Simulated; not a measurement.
# Simulated STM of Cr monolayer on Co(0001), started ferromagnetic, part 4 of 4

Wanted: filled- and empty-state images of Cr monolayer on Co(0001), started ferromagnetic.

Plane-wave DFT, PBE, built-in PAW (the session's first sound run).

So far, work function, upper face (eV): step 2 (relaxation, PBE) 5.26; step 3 (images and spectra, PBE) 5.29; step 4 (another functional: hamiltonian.xc = "lda") 5.57; step 5 (another functional: hamiltonian.xc = "rpbe") 5.14.

## 6. Varying the input

This step: plane-wave DFT, PBE, built-in PAW; Tersoff-Hamann images.

A run with a changed input: it repeats the earlier run that gave the images with kpoints.mp_grid.grid from [18, 30, 1] to [4, 7, 1]; its output block differs too.

input.yaml

```yaml
crystal:
  lattice:
    - [5.02, 0.0, 0.0]
    - [1.255, 2.1737237635, 0.0]
    - [0.0, 0.0, 25.14244]
  atoms:
    - { symbol: Co, position: [0.0, 0.0, 0.3380737908], spin: 1.7 }
    - { symbol: Co, position: [0.5, 0.0, 0.3380737908], spin: 1.7 }
    - { symbol: Co, position: [0.33333333, 0.66666667, 0.4190368954], spin: 1.7 }
    - { symbol: Co, position: [0.83333333, 0.66666667, 0.4190368954], spin: 1.7 }
    - { symbol: Co, position: [-0.0004640746, 0.0007428473, 0.4986521984], spin: 1.7 }
    - { symbol: Co, position: [0.4995359254, 0.0007428473, 0.4986521984], spin: 1.7 }
    - { symbol: Co, position: [0.3331208563, 0.6671104639, 0.579656039], spin: 1.7 }
    - { symbol: Co, position: [0.8331208563, 0.6671104639, 0.579656039], spin: 1.7 }
    - { symbol: Cr, position: [-0.0001839994, 0.0004150836, 0.6566690069], spin: 3.0 }
    - { symbol: Cr, position: [0.4998160006, 0.0004150836, 0.6566690069], spin: 3.0 }
magnetization:
  spin_polarized: true
kpoints:
  mp_grid: { grid: [4, 7, 1] }
hamiltonian:
  xc: pbe
scf:
  occupations: { method: fermi_dirac, width: 0.05 }
  convergence: { dr2_threshold: 1.0e-09 }
  n_extra_bands: 22
efield:
  axis: 3
  dipole_correction: true
  ramp_position: 0.97
  ramp_width: 0.06
output:
  band_densities: [{ e_range: [-1.0, 0] }, { e_range: [0, 1.0] }]
  write_potential: true
  write_density: true
  volumetric_format: npy
```

Started as:

```bash
> dft run input.yaml --threads 4 --pin off --max-ram 12288MiB --backend cpu --events-out ev --progress --plain --runs-dir out
```

Numbers of over 12 decimals in the logs are rounded to 6 here.

What it wrote:

```text
[...]
Crystal: 10 atoms, lattice volume = 274.357 Å³
Basis set: ecut = 420 eV, 5391 PW (Γ)
Bands: 104, of which v1, the nominal top of the filled ones, is band 82 counted from 1 (81 counted from 0)
Symmetry: 2 space group operations
k-points: 15 of 28 (time reversal used)
[...]
Starting moments: Σ|m| = 19.6 μB on 10 of 10 sites
[...]
SCF iter   1: F=—  HF=-47760.932393 eV  |F-HF|=—  |Δ(HF+E_count)|=         —  Δρ=9.79e-2 (↑9.79e-2 ↓5.54e-2)  dr2=4.83e1  dr2_m=1.13e1  M=13.561 μB ∫|m|=14.030 μB  β_m=0.97  ethr=3.10e-3  p=0.000 e·Å  D=1.18e-6 V/Å  ΔV_dip=-0.00 eV  dr2_dipole=6.01e0  V_vac-E_F(+/−)=7.20/7.20 eV  ⟨swp⟩=8.9  Hψ=15045  notcnv=0  defer=12
[...]
SCF iter  19: F=-47760.607410 eV  HF=-47760.607410 eV  |F-HF|=6.11e-10  |Δ(HF+E_count)|=  3.64e-10  Δρ=1.89e-7 (↑1.66e-7 ↓1.89e-7)  dr2=7.46e-10  dr2_m=1.51e-11  M=11.495 μB ∫|m|=13.777 μB  ethr=1.00e-12  p=-0.016 e·Å  D=-1.06e-2 V/Å  ΔV_dip=0.27 eV  dr2_dipole=1.17e-10  V_vac-E_F(+/−)=5.24/4.98 eV  ⟨swp⟩=11.0  Hψ=12746  notcnv=0
SCF 1 converged in 19 iterations: F = -47760.607410 eV  dr2 = 7.46e-10
[...]
SCF converged after 19 iterations
Magnetization: 11.4948 μB (87.7474 up, 76.2526 down)
Absolute magnetization: 13.7806 μB (∫|ρ↑−ρ↓|, with the PAW one-centre terms)
[...]
Per-site moments (μB) at R_I (Å): [(1.829174, 1.030734), (1.829174, 1.030734), (1.773182, 1.018988), (1.773182, 1.018988), (1.710527, 1.018988), (1.710527, 1.018988), (0.938204, 0.997611), (0.938204, 0.997611), (-0.243932, 0.997611), (-0.243932, 0.997611)]
Free energy (F): -47760.607410 eV
[...]
Internal energy: -47760.506989 eV  (E = F + TS)
E sigma→0 (E₀):  -47760.557199 eV
Entropy (-TS):   -0.100420 eV (-10.042 meV/atom)
Fermi energy:    4.582021 eV
Dipole field:    D = -0.010594 V/Å  (p = -0.016063 e·Å, saw-weighted, corrected)
Work function:   Φ+ = 5.2439 eV   Φ− = 4.9775 eV
[...]
--- Band table (eV; the first three rows and the last of 30) ---
  k-point 0 ↑: bands = [... 78 lower, 3.4964, 3.6217, 3.6233, 3.6381, 3.8174, 3.9074, 3.9959, 4.0474, ... 18 higher]
  k-point 1 ↑: bands = [... 78 lower, 3.3711, 3.4929, 3.5334, 3.5455, 3.6901, 3.7200, 3.8986, 4.1083, ... 18 higher]
  k-point 2 ↑: bands = [... 78 lower, 3.3945, 3.5348, 3.5439, 3.6850, 3.8020, 3.8288, 3.8698, 3.9954, ... 18 higher]
  k-point 14 ↓: bands = [... 78 lower, 5.0381, 5.1545, 5.2411, 5.4079, 5.5159, 5.5487, 5.5990, 5.6534, ... 18 higher]
--- Band densities, each state counted as filled ---
  window                                       electrons  max residual (eV)  cut levels
  e_range: [-1, 0]                  8.178571 + 11.571429             2.9e-6           0
  e_range: [0, 1]                    3.214286 + 9.857143             4.5e-4           0
```

The job ended after 67 s (4 threads of Arm Neoverse V1, shared host; peak memory 1.5 GiB; 4.3 min of CPU time).

| quantity | this run | earlier run | difference |
| --- | --- | --- | --- |
| work function, upper face (eV) | 5.244 | 5.288 | -0.044 |
| work function, lower face (eV) | 4.978 | 4.983 | -0.0060 |
| dipole along the normal (e·Å) | -0.01606 | -0.01835 | 0.0023 |
| total moment (μB) | 11.49 | 11.07 | 0.42 |
| decay constant at -1 V (Å⁻¹) | 1.223 | 1.212 | 0.010 |
| corrugation at -1 V, setpoint from 3 Å (Å) | 0.02544 | 0.02418 | 0.0013 |
| corrugation at -1 V, setpoint from 3 Å, polarised tip (Å) | 0.02369 | 0.02345 | 2.4e-4 |
| decay constant at +1 V (Å⁻¹) | 1.184 | 1.217 | -0.033 |
| corrugation at +1 V, setpoint from 3 Å (Å) | 0.04349 | 0.04870 | -0.0052 |

What moves beyond 0.01 in its unit (for the dipole 0.5 % and 5e-5 e·Å, for corrugations under 0.1 Å a tenth of their size): dipole along the normal (+0.00228 e·Å), total moment (+0.424 μB), work function, upper face (-0.0438 eV), decay constant at +1 V (-0.0328 Å⁻¹) and corrugation at +1 V, setpoint from 3 Å (-0.00521 Å), among others.

The change shows in the results, which are not taken further.

## 7. A changed input

An input spoilt on purpose, to show how the run answers: it repeats the earlier run that gave the images with kpoints.mp_grid.grid from [18, 30, 1] to [0, 30, 1], and scf.max_iter set to 60; its output block differs too.

input.yaml: that of step 6 with these lines changed.

```diff
@@ -19,3 +19,3 @@
 kpoints:
-  mp_grid: { grid: [4, 7, 1] }
+  mp_grid: { grid: [0, 30, 1] }
 hamiltonian:
@@ -26,2 +26,3 @@
   n_extra_bands: 22
+  max_iter: 60
 efield:
```

What it wrote:

```text
Error: invalid value for `kpoints.mp_grid.grid`: each dimension must be in 1..=255
```

Wall time 0.06 s (4 threads); peak memory 0.074 GiB.

The input was rejected at the start.

The program's message: “Error: invalid value for `kpoints.mp_grid.grid`: each dimension must be in 1..=255”

The fault put into the input: a zero in the mesh.

## 8. Summary of results

- work function: 5.29 eV
- filled states, sample bias -0.3 V, setpoint the mean density at 3 Å: corrugation 0.0041 Å, too flat to name a site
- filled states, sample bias -0.3 V, setpoint the mean density at 4.5 Å: corrugation 6.1e-4 Å, too flat to name a site
- filled states, sample bias -1 V, setpoint the mean density at 3 Å: corrugation 0.024 Å, highest over Co
- filled states, sample bias -1 V, setpoint the mean density at 4.5 Å: corrugation 0.0027 Å, too flat to name a site
- filled states, sample bias -2 V, setpoint the mean density at 3 Å: corrugation 0.030 Å, highest over Co
- filled states, sample bias -2 V, setpoint the mean density at 4.5 Å: corrugation 0.0033 Å, too flat to name a site
- empty states, sample bias +0.3 V, setpoint the mean density at 3 Å: corrugation 0.018 Å, highest over Cr
- empty states, sample bias +0.3 V, setpoint the mean density at 4.5 Å: corrugation 0.0018 Å, too flat to name a site
- empty states, sample bias +1 V, setpoint the mean density at 3 Å: corrugation 0.049 Å, highest over Cr
- empty states, sample bias +1 V, setpoint the mean density at 4.5 Å: corrugation 0.0071 Å, too flat to name a site
- empty states, sample bias +2 V, setpoint the mean density at 3 Å: corrugation 0.065 Å, highest over Cr
- empty states, sample bias +2 V, setpoint the mean density at 4.5 Å: corrugation 0.0096 Å, too flat to name a site

In words: The bright spots lie over Co in the filled states and over Cr in the empty states, with corrugations from 6.1e-4 to 0.065 Å. Between 3 and 5 Å the density falls as exp(−2κz) with κ from 1.16 to 1.23 Å⁻¹, so the current drops by a factor of 10 to 12 per ångström. The Tersoff-Hamann model takes an s-wave tip and leaves out forces between tip and sample. The in-plane cell was held at the value typed in, not relaxed. The magnetic order is the one reached from the typed start; other orders were not compared.

[Logs are printed without paths, hosts, clocks, repeated set-up lines and the standing remarks that a program may print on its own settings, such as how far it seeks lower states.]

[Hosts, paths, dates, database ids (printed as entryN), source tags and the programs' standing remarks are cut or masked in the printed files.]
